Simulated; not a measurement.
Records of electronic-structure calculations.

### Cl-SnSn-Cl chair monolayer in a perpendicular field

The cell holds 4 atoms: 2 Cl and 2 Sn. Its edges and angles: a = 4.842 Å, b = 4.842 Å, c = 23.427 Å, α = 90.0°, β = 90.0°, γ = 120.0°. Vacuum lies along c.

```xyz
4
Lattice="4.8425 0.0000 0.0000 -2.4212 4.1937 0.0000 0.0000 0.0000 23.4271" Properties=species:S:1:pos:R:3
Cl    2.4212    1.3979    9.0000
Sn    2.4212    1.3979   11.3699
Sn    0.0000    2.7958   12.0572
Cl    0.0000    2.7958   14.4271
```

| Item | Value |
| --- | --- |
| method | plane-wave DFT, PBE-D4, built-in PAW (and 2 further levels or steps) |
| program | unnamed code |
| settings of one run | cutoff 420 eV, 12×12×1 k-mesh, smearing width 0.02585 eV, 1 layers, stack Cl-SnSn-Cl chair monolayer, PAW set soft 2 |
| cost | 8 runs, 5.5 min in all on 2 threads of AMD EPYC 7B13 (Zen 3), shared host (the runs of this entry) |
| notes | The program’s warnings: xc potential rough in thin density. Spin-orbit coupling is left out, which matters for the bands of elements this heavy. |
| gap without field | none |
| work function, upper face | 6.40 eV |
| equivalent conductor thickness, atoms held | 5.62 Å |

The induced dipole equals that of a perfect conductor 5.62 Å thick, while the outer atoms lie 5.43 Å apart. There is no gap over 0.03 eV, with or without the field.

[Logs are printed without paths, hosts, clocks, repeated set-up lines and the standing remarks that a program may print on its own settings, such as how far it seeks lower states.]

[Hosts, paths, dates, database ids (printed as entryN), source tags and the programs' standing remarks are cut or masked in the printed files.]

[Maps of the electrostatic potential energy from the program leave out the sawtooth potential of an applied field or a dipole correction, so their vacuum need not be flat; planar profiles and work functions include it.]
